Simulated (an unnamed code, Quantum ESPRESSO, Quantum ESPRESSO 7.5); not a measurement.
# Band edges of 1T-ZrSSe, 1 layer under strain

How do the band edges of 1T-ZrSSe, 1 layer move against the vacuum when the sheet is stretched?

Calculated with Quantum ESPRESSO 7.5; plane-wave DFT, PBE, GBRV ultrasoft pseudopotentials (geometry by the unnamed code with PAW datasets; geometry under PBE).

**1. The structure**

The cell holds 3 atoms: 1 Se, 1 Zr and 1 S. Its edges and angles: a = 3.740 Å, b = 3.740 Å, c = 18.302 Å, α = 90.0°, β = 90.0°, γ = 120.0°. It derives from ZrSSe. Vacuum lies along c.

This sheet is a model structure: its symmetry is held, and its stability is not tested here.

**2. Geometry from the unnamed code**

The geometry comes first, from a plane-wave PAW code, so that the later runs on this slab share one structure.

File input.yaml:

```yaml
crystal:
  lattice:
    - [3.74, 0.0, 0.0]
    - [-1.87, 3.2389350102, 0.0]
    - [0.0, 0.0, 18.30225778]
  atoms:
    - { symbol: Se, position: [0.6666666667, 0.3333333333, 0.4097855079] }
    - { symbol: Zr, position: [0.0, 0.0, 0.5067506334] }
    - { symbol: S, position: [0.3333333333, 0.6666666667, 0.5902144921] }
kpoints:
  mp_grid: { grid: [12, 12, 1] }
hamiltonian:
  xc: pbe
scf:
  occupations: { method: fermi_dirac, width: 0.05 }
  convergence: { dr2_threshold: 1.0e-08 }
efield:
  axis: 3
  dipole_correction: true
  ramp_position: 0.97
  ramp_width: 0.04
relax:
  f_tol: 0.01
  cell: { fix: [c, alpha, beta] }
output:
  write_potential: true
  write_density: true
  volumetric_format: npy
```

Run with:

```console
$ dft run input.yaml --threads 4 --pin off --max-ram 8192MiB --backend cpu --events-out ev --progress --plain --runs-dir out
```

Numbers of over 12 decimals in the logs are rounded to 6 here.

Output:

```text
Warning: relax.cell: scf.convergence.dr2_threshold = 1e-8 eV is looser than the 3e-10 eV advised for a relaxation that steers and ends on the stress (1e-10 eV for each atom of the cell: 3). What an SCF threshold leaves in a stress goes as its square root, and in the free energy as the threshold itself, and one threshold admits the most on a small cell: [figures from the program's tests cut] Set scf.convergence.dr2_threshold to 3e-10 eV or tighter. The threshold is an SCF's pass mark: one that does not reach it within its budget of iterations ends unconverged, or closes short of it on a stop that the run arms, and scf.convergence.dr2_threshold's page says what that costs each kind of run
Engine: dft, aarch64-unknown-linux-gnu
Pseudopotentials: kind: paw
Pseudopotential: Se, paw, valence charge 16, recommended cutoff 420 eV (normal), Se.paw
Pseudopotential: Zr, paw, valence charge 12, recommended cutoff 420 eV (normal), Zr.paw
Pseudopotential: S, paw, valence charge 6, recommended cutoff 420 eV (normal), S.paw
Functional definition: PBE
  parameter kappa = 0.804
  parameter beta = 0.066725
  exchange = pbe_x(kappa = kappa, mu = beta*pi^2/3)
  correlation = pbe_c(beta = beta)
Crystal: 3 atoms, lattice volume = 221.707 Å³
Basis set: ecut = 420 eV, 4357 PW (Γ), exchange–correlation on 50×50×250 points (8 copies of the dense FFT grid, shifted against one another)
Bands: 21, of which v1, the nominal top of the filled ones, is band 17 counted from 1 (16 counted from 0)
Symmetry: 6 space group operations
Space group: P3m1 (ITA 156), of the structure as read, at distance tolerance 6.1e-5 Å
k-points: 19 of 144 (time reversal used)
Non-local potential: Se, projectors of the file, l = 0: 2, l = 1: 2, l = 2: 3, l = 3: 1
Non-local potential: Zr, projectors of the file, l = 0: 3, l = 1: 2, l = 2: 2, l = 3: 2
Non-local potential: S, projectors of the file, l = 0: 2, l = 1: 2, l = 2: 2
PAW form: soft (Blöchl's): semilocal exchange-correlation on the pseudo side does not see the compensation charge
PAW one-centre angular grid: Se, 590 points (default); XC on 64 Gauss nodes
PAW one-centre angular grid: Zr, 590 points (default); XC on 64 Gauss nodes
PAW one-centre angular grid: S, 110 points (default); XC on 64 Gauss nodes
Initial density: superposition of atomic densities (neutral atoms: chi_scale 0, normalization atom), corrected by the library's trained network
Initial wavefunctions: pseudopotential atomic-orbital guess
Functional: x = pbe(κ = 0.804, μ = 0.219515), c = pbe(β = 0.066725)
SCF iter   1: F=—  HF=-10559.178439 eV  |F-HF|=—  |Δ(HF+E_count)|=         —  Δρ=1.31e-3  dr2=3.10e-2  ethr=1.77e-3  p=-0.017 e·Å  D=-1.40e-2 V/Å  ΔV_dip=0.26 eV  dr2_dipole=8.29e-3  V_vac-E_F(+/−)=5.62/5.37 eV  ⟨swp⟩=7.2  Hψ=1978  notcnv=0
efield: sawtooth ramp at fractional position 0.9700 (set: `efield.ramp_position`, or a place that a band, a saddle search or an elastic batch's reference lends), width 0.0400; the density the first Hamiltonian is built on has a dipole p = -0.017 e·Å; the dipole correction subtracts the counter field D = -1.40e-2 V/Å, which shifts the + side's vacuum level by +0.26 eV against the − side's; the planar-averaged density in the ramp window peaks in size at 4.8e-5 e/Å³
preconditioner: auto → Resta (q_TF=auto, 1.996 Å⁻¹)  ε∞=2.9  [insulator: Δε(μ)=0.385 eV  Ē_g=7.172 eV  σ=0.050 eV  W_gap=0.95  n_scr=28 (ndim 8)  ℏωp=10.0 eV  f_vac=0.635  D(μ)=0.04/eV (n_scr^D=0)  ε∞_Penn≈2.9  vacuum switching on, ρ_ref=3.7e-3 e/Å³]
SCF iter   2: F=—  HF=-10559.179297 eV  |F-HF|=—  |Δ(HF+E_count)|=   8.58e-4  Δρ=1.58e-3  dr2=3.37e-2  ethr=9.11e-5  p=0.007 e·Å  D=5.75e-3 V/Å  ΔV_dip=-0.11 eV  dr2_dipole=1.01e-2  V_vac-E_F(+/−)=5.48/5.59 eV  ⟨swp⟩=2.6  Hψ=756  notcnv=0
SCF iter   3: F=—  HF=-10559.175466 eV  |F-HF|=—  |Δ(HF+E_count)|=   3.83e-3  Δρ=3.61e-4  dr2=5.13e-4  ethr=9.11e-5  p=-0.007 e·Å  D=-5.63e-3 V/Å  ΔV_dip=0.10 eV  dr2_dipole=2.96e-5  V_vac-E_F(+/−)=5.60/5.49 eV  ⟨swp⟩=2.0  Hψ=534  notcnv=0
SCF iter   4: F=—  HF=-10559.176099 eV  |F-HF|=—  |Δ(HF+E_count)|=   6.33e-4  Δρ=1.80e-4  dr2=1.95e-4  ethr=1.51e-6  p=-0.007 e·Å  D=-5.60e-3 V/Å  ΔV_dip=0.10 eV  dr2_dipole=3.18e-7  V_vac-E_F(+/−)=5.63/5.53 eV  ⟨swp⟩=2.2  Hψ=581  notcnv=0
SCF iter   5: F=—  HF=-10559.176141 eV  |F-HF|=—  |Δ(HF+E_count)|=   4.21e-5  Δρ=5.69e-5  dr2=1.85e-5  ethr=5.75e-7  p=-0.007 e·Å  D=-5.53e-3 V/Å  ΔV_dip=0.10 eV  dr2_dipole=6.83e-8  V_vac-E_F(+/−)=5.64/5.53 eV  ⟨swp⟩=2.0  Hψ=514  notcnv=0
SCF iter   6: F=—  HF=-10559.176126 eV  |F-HF|=—  |Δ(HF+E_count)|=   1.52e-5  Δρ=2.07e-5  dr2=1.80e-6  ethr=5.43e-8  p=-0.007 e·Å  D=-5.58e-3 V/Å  ΔV_dip=0.10 eV  dr2_dipole=3.73e-8  V_vac-E_F(+/−)=5.64/5.54 eV  ⟨swp⟩=2.0  Hψ=513  notcnv=0
SCF iter   7: F=—  HF=-10559.176101 eV  |F-HF|=—  |Δ(HF+E_count)|=   2.49e-5  Δρ=4.45e-6  dr2=7.13e-8  ethr=5.28e-9  p=-0.007 e·Å  D=-5.61e-3 V/Å  ΔV_dip=0.10 eV  dr2_dipole=1.75e-10  V_vac-E_F(+/−)=5.65/5.54 eV  ⟨swp⟩=2.0  Hψ=533  notcnv=0
SCF iter   8: F=-10559.176101 eV  HF=-10559.176101 eV  |F-HF|=4.51e-9  |Δ(HF+E_count)|=   1.25e-7  Δρ=9.82e-7  dr2=2.75e-9  ethr=2.94e-11  p=-0.007 e·Å  D=-5.60e-3 V/Å  ΔV_dip=0.10 eV  dr2_dipole=2.75e-10  V_vac-E_F(+/−)=5.65/5.54 eV  ⟨swp⟩=9.2  Hψ=2620  notcnv=0
SCF 1 converged in 8 iterations: F = -10559.176101 eV  dr2 = 2.75e-9
  greatest PAW one-centre occupation: 1.000 electrons in one spin orbital (limit 2), on the Se atom at site 0 (counted from 0), in its partial waves of l = 2
relax step   1: F+E_penalty+E_count = -10559.17610099 eV  Δ(F+E_penalty+E_count) = +0.000e0 eV  max|allowed force component| = 1.317e0 eV/Å  Δτ_max = 0.0000 Å  P = -1.988 GPa  Ω = 221.707 Å³  fix = [c, alpha, beta]  reactions: c -3.115 GPa  (8 SCF iters, accepted)
Crystal: 3 atoms, lattice volume = 220.399 Å³
Basis set: ecut = 420 eV, 4333 PW (Γ), exchange–correlation on 50×50×250 points (8 copies of the dense FFT grid, shifted against one another)
Initial density: handed on by an earlier stage of this run
Initial wavefunctions: those handed on with the density
iter 1 solved again at ethr=7.81e-4 eV; its pass at ethr=3.10e-3 eV (dr2=2.65e-1 eV) is discarded
SCF iter   1: F=—  HF=-10559.376799 eV  |F-HF|=—  |Δ(HF+E_count)|=         —  Δρ=5.98e-3  dr2=2.90e-1  ethr=7.81e-4  p=-0.007 e·Å  D=-5.59e-3 V/Å  ΔV_dip=0.10 eV  dr2_dipole=5.01e-4  V_vac-E_F(+/−)=5.75/5.64 eV  ⟨swp⟩=1.1  Hψ=2452  notcnv=0
[...]
SCF iter   7: F=—  HF=-10559.359576 eV  |F-HF|=—  |Δ(HF+E_count)|=   2.23e-5  Δρ=5.70e-6  dr2=1.81e-7  ethr=5.23e-9  p=0.003 e·Å  D=2.05e-3 V/Å  ΔV_dip=-0.04 eV  dr2_dipole=1.76e-9  V_vac-E_F(+/−)=5.52/5.55 eV  ⟨swp⟩=2.2  Hψ=565  notcnv=0
SCF iter   8: F=—  HF=-10559.359576 eV  |F-HF|=—  |Δ(HF+E_count)|=   8.68e-8  Δρ=1.98e-6  dr2=1.67e-8  ethr=5.33e-10  p=0.003 e·Å  D=2.04e-3 V/Å  ΔV_dip=-0.04 eV  dr2_dipole=2.08e-10  V_vac-E_F(+/−)=5.52/5.55 eV  ⟨swp⟩=2.3  Hψ=611  notcnv=0
SCF iter   9: F=-10559.359576 eV  HF=-10559.359576 eV  |F-HF|=2.76e-10  |Δ(HF+E_count)|=   2.04e-8  Δρ=5.19e-7  dr2=1.63e-9  ethr=2.94e-11  p=0.003 e·Å  D=2.04e-3 V/Å  ΔV_dip=-0.04 eV  dr2_dipole=1.17e-10  V_vac-E_F(+/−)=5.52/5.55 eV  ⟨swp⟩=9.0  Hψ=2499  notcnv=0
SCF 3 converged in 9 iterations: F = -10559.359576 eV  dr2 = 1.63e-9
relax step   3: F+E_penalty+E_count = -10559.35957627 eV  Δ(F+E_penalty+E_count) = -4.174e-2 eV  max|allowed force component| = 6.236e-2 eV/Å  Δτ_max = 0.0609 Å  P = -0.126 GPa  Ω = 222.396 Å³  energy of the carried Pulay correction = -1.896e-5 eV  fix = [c, alpha, beta]  reactions: c -0.121 GPa  (9 SCF iters, accepted)
[...]
relax step   4: F+E_penalty+E_count = -10559.36000235 eV  Δ(F+E_penalty+E_count) = -4.261e-4 eV  max|allowed force component| = 3.339e-3 eV/Å  Δτ_max = 0.0035 Å  P = -0.010 GPa  Ω = 221.902 Å³  energy of the carried Pulay correction = -5.389e-6 eV  fix = [c, alpha, beta]  reactions: c -0.006 GPa  (6 SCF iters, accepted)
Basis set: ecut = 420 eV, 4357 PW (Γ), exchange–correlation on 54×54×250 points (8 copies of the dense FFT grid, shifted against one another)
Initial wavefunctions: pseudopotential atomic-orbital guess (no wavefunctions were taken with the density)
iter 1 solved again at ethr=6.89e-8 eV; its pass at ethr=3.10e-3 eV (dr2=2.34e-5 eV) is discarded
SCF iter   1: F=—  HF=-10559.359672 eV  |F-HF|=—  |Δ(HF+E_count)|=         —  Δρ=3.40e-5  dr2=7.02e-8  ethr=6.89e-8  p=0.003 e·Å  D=2.46e-3 V/Å  ΔV_dip=-0.05 eV  dr2_dipole=2.29e-12  V_vac-E_F(+/−)=5.50/5.55 eV  ⟨swp⟩=4.9  Hψ=3400  notcnv=0
efield: sawtooth ramp at fractional position 0.9700 (set: `efield.ramp_position`, or a place that a band, a saddle search or an elastic batch's reference lends), width 0.0400; the density the first Hamiltonian is built on has a dipole p = 0.003 e·Å; the dipole correction subtracts the counter field D = 2.46e-3 V/Å, which shifts the + side's vacuum level by -0.05 eV against the − side's; the planar-averaged density in the ramp window peaks in size at 7.8e-6 e/Å³
preconditioner: auto → Resta (q_TF=auto, 1.996 Å⁻¹)  ε∞=2.8  [insulator: Δε(μ)=0.737 eV  Ē_g=7.510 eV  σ=0.050 eV  W_gap=1.00  n_scr=28 (ndim 8)  ℏωp=10.0 eV  f_vac=0.649  D(μ)=0.00/eV (n_scr^D=0)  ε∞_Penn≈2.8  vacuum switching on, ρ_ref=4.1e-3 e/Å³]
SCF iter   2: F=—  HF=-10559.359870 eV  |F-HF|=—  |Δ(HF+E_count)|=   1.97e-4  Δρ=1.70e-5  dr2=1.75e-8  ethr=2.06e-10  p=0.003 e·Å  D=2.46e-3 V/Å  ΔV_dip=-0.05 eV  dr2_dipole=2.02e-10  V_vac-E_F(+/−)=5.50/5.55 eV  ⟨swp⟩=3.0  Hψ=737  notcnv=0
SCF iter   3: F=—  HF=-10559.360007 eV  |F-HF|=—  |Δ(HF+E_count)|=   1.37e-4  Δρ=1.71e-6  dr2=1.17e-8  ethr=2.94e-11  p=0.003 e·Å  D=2.47e-3 V/Å  ΔV_dip=-0.05 eV  dr2_dipole=1.04e-9  V_vac-E_F(+/−)=5.50/5.55 eV  ⟨swp⟩=13.4  Hψ=3090  notcnv=0
SCF iter   4: F=-10559.360010 eV  HF=-10559.360009 eV  |F-HF|=8.10e-7  |Δ(HF+E_count)|=   2.36e-6  Δρ=5.51e-7  dr2=8.91e-10  ethr=2.94e-11  p=0.003 e·Å  D=2.47e-3 V/Å  ΔV_dip=-0.05 eV  dr2_dipole=1.76e-10  V_vac-E_F(+/−)=5.50/5.55 eV  ⟨swp⟩=9.6  Hψ=2411  notcnv=0
SCF 5 converged in 4 iterations: F = -10559.360010 eV  dr2 = 8.91e-10
relax step   5: F+E_penalty+E_count = -10559.36000992 eV  Δ(F+E_penalty+E_count) = -7.569e-6 eV  max|allowed force component| = 3.359e-3 eV/Å  Δτ_max = 0.0000 Å  P = -0.009 GPa  Ω = 221.902 Å³  fix = [c, alpha, beta]  reactions: c -0.006 GPa  stress off target by 1.04e-2 GPa on what of the cell is left free  SCF on the basis re-selected at this cell (its energy is not comparable with the rows above)  (4 SCF iters)
basis re-selected at this cell: Δ(F+E_penalty+E_count) = -7.569e-6 eV, ΔP = +0.001 GPa vs the last step (what re-selecting the basis moved, of the pressure what is left beyond the Pulay correction that the steps carried, after the strain that the cell walked since its last selection, with what the two solves' SCF thresholds leave and, on support functions, any second-order correction that the steps lacked; it is no measure of the basis error at this ecutwfc). The dense FFT grid was sized anew with the basis: this SCF ran on 27×27×125 points, the steps before it on 25×25×125, so part of this shift can come from that change (see relax.cell in the input reference). [rest of the remark cut]
WARN: The input density's exchange-correlation potential varies sharply where the density is thin. Do not read a vacuum level from v_tot or v_xc, or from such a field of the output density. On a cell that repeats whose density bears no net charge and no dipole along the vacuum's axis use v_es (v_loc + v_h of the components); under efield.dipole_correction with no amplitude use v_es + v_field, which holds any external [...]
SCF converged after 4 iterations
Free energy (F): -10559.360010 eV
Harris-Foulkes:  -10559.360009 eV  (|F-HF|=8.10e-7)
Internal energy: -10559.359983 eV  (E = F + TS)
E sigma→0 (E₀):  -10559.359997 eV
Entropy (-TS):   -0.000027 eV (-0.009 meV/atom)
Fermi energy:    -0.990338 eV
Dipole field:    D = 0.002483 V/Å  (p = 0.003044 e·Å, saw-weighted, corrected)
Work function:   Φ+ = 5.5040 eV   Φ− = 5.5494 eV
Levels:          The Fermi level and band energies are counted from a zero that moves with the ramp; work functions are not
--- Per-component energies (eV) ---
  E_band       = -849.800074
  E_kinetic    = 557.361450
  E_local      = -18618.747532  (includes V_loc(G=0)·N_el)
  E_nonlocal   = -489.744142
  E_hartree    = 8971.625743
  E_xc         = -363.544940
  E_vxc        = -377.119339  (∫ρ·V_xc dr)
  E_paw        = -5464.566023  (= ΣΔE_a)
  E_vpaw       = 135.178110  (= ΣTr[D̂ρ^β])
  E_aug_tail   = -0.000570  (compensation charges beyond the density's cutoff)
  E_efield     = 0.000004  (sawtooth field / dipole correction)
  E_vefield    = 0.018450  (∫n·V_field dr)
  E_ewald      = 4848.256028
  E_smearing   = -0.000027  (= −TS)
  E_closure    = -0.000000  (closes the sum)
  Σ components = -10559.360010   (vs F -10559.360010, Δ=0.00e0)
--- Forces (eV/Å), atoms counted from 1 ---
  atom   1  Se     0.00000000     0.00000000     0.00212056
  atom   2  Zr     0.00000000    -0.00000000     0.00123205
  atom   3  S      0.00000000    -0.00000000    -0.00336245
  max |Σ_I F_I| component: 9.84e-6 eV/Å
--- Stress (GPa, compression-positive) ---
       -0.010350       0.000000       0.000000
        0.000000      -0.010350       0.000000
        0.000000       0.000000      -0.005838
  P = ⅓ Tr σ = -0.0088 GPa (-0.088 kbar)
--- Band table (eV; the first three rows and the last of 19) ---
  k-point 0: bands = [... 13 lower, -4.1672, -2.4436, -1.3327, -1.3327, -0.0694, -0.0694, 0.7310, 3.3913]
  k-point 1: bands = [... 13 lower, -4.1323, -2.3055, -1.8402, -1.5617, 0.0085, 0.1956, 0.8642, 2.9846]
  k-point 2: bands = [... 13 lower, -4.0489, -2.8576, -2.0259, -1.9401, -0.0687, 0.6634, 1.1310, 2.5818]
  k-point 18: bands = [... 13 lower, -4.6148, -3.4909, -3.2877, -3.2216, 0.6412, 1.1534, 1.4308, 3.2283]
--- Relaxed structure (4 steps of the walk, 4 accepted, 1 SCFs on fresh bases) ---
  F+E_penalty+E_count = -10559.36000992 eV   max|allowed force component| = 3.359e-3 eV/Å   (the final SCF, on the basis selected at the relaxed cell)
  cell:  # Å, volume = 221.9021 Å³
    - [3.741649, 0, 0]
    - [-1.870825, 3.240363, 0]
    - [0, 0, 18.30225778]
  atoms:
    - { symbol: Se, position: [0.666667, 0.333333, 0.417270] }
    - { symbol: Zr, position: [0, 0, 0.506820] }
    - { symbol: S, position: [0.333333, 0.666667, 0.582661] }
```

It took 8.9 s on 4 threads of Arm Neoverse V2, shared host; peak memory 0.6 GiB.

Relaxation path:

```tsv
step	energy less that of the first step (eV)	largest force component (eV/Å)	pressure (GPa)	volume (Å³)
1	0.0000	1.3172	-1.99	221.71
2	-0.1417	0.6983	1.16	220.40
3	-0.1835	0.0624	-0.13	222.40
4	-0.1839	0.0033	-0.01	221.90
5*	-0.1839	0.0034	-0.01	221.90
```

Relaxation steps marked * repeat the geometry before them on a plane-wave basis chosen anew for their cell, so energy and pressure can jump there.

Forces are held to the 6 operations that the run works with; a distortion that breaks them can't arise in this run.

```tsv
cell as run	before	after	change
a (Å)	3.740	3.742	+0.0 %
b (Å)	3.740	3.742	+0.0 %
```

The atoms that moved most (Å, along periodic axes as changes of fractional coordinates times the final cell, across vacuum about the mean position):

```tsv
atom	dx	dy	dz	length
S3	0.000	0.000	-0.138	0.138
Se1	0.000	0.000	0.137	0.137
```

The relaxed structure:

```cif
data_structure
_symmetry_space_group_name_H-M 'P 1'
_symmetry_Int_Tables_number 1
_cell_length_a 3.7416
_cell_length_b 3.7416
_cell_length_c 18.3023
_cell_angle_alpha 90.000
_cell_angle_beta 90.000
_cell_angle_gamma 120.000
_cell_volume 221.90
loop_
_atom_site_label
_atom_site_type_symbol
_atom_site_fract_x
_atom_site_fract_y
_atom_site_fract_z
_atom_site_occupancy
Se1 Se 0.66667 0.33333 0.41727 1
Zr2 Zr 0.00000 0.00000 0.50682 1
S3 S 0.33333 0.66667 0.58266 1
```

Numbers from this step:

```
free energy                                                      : -10559.3600 eV
Fermi energy                                                     : -0.9903 eV
gap by band count                                                : 0.7372 eV
symmetry operations                                              : 6
dipole along the normal                                          : 0.003044 e·Å
vacuum level at the upper face over a Fermi level inside the gap : 5.504 eV
vacuum level at the lower face over a Fermi level inside the gap : 5.549 eV
```

(Continued in part 2 of 2.)

[Logs are printed without paths, hosts, clocks, repeated set-up lines and the standing remarks that a program may print on its own settings, such as how far it seeks lower states.]

[Hosts, paths, dates, database ids (printed as entryN), source tags and the programs' standing remarks are cut or masked in the printed files.]

[Maps of the electrostatic potential energy from the unnamed code leave out the sawtooth potential of an applied field or a dipole correction, so their vacuum need not be flat; planar profiles and work functions include it.]
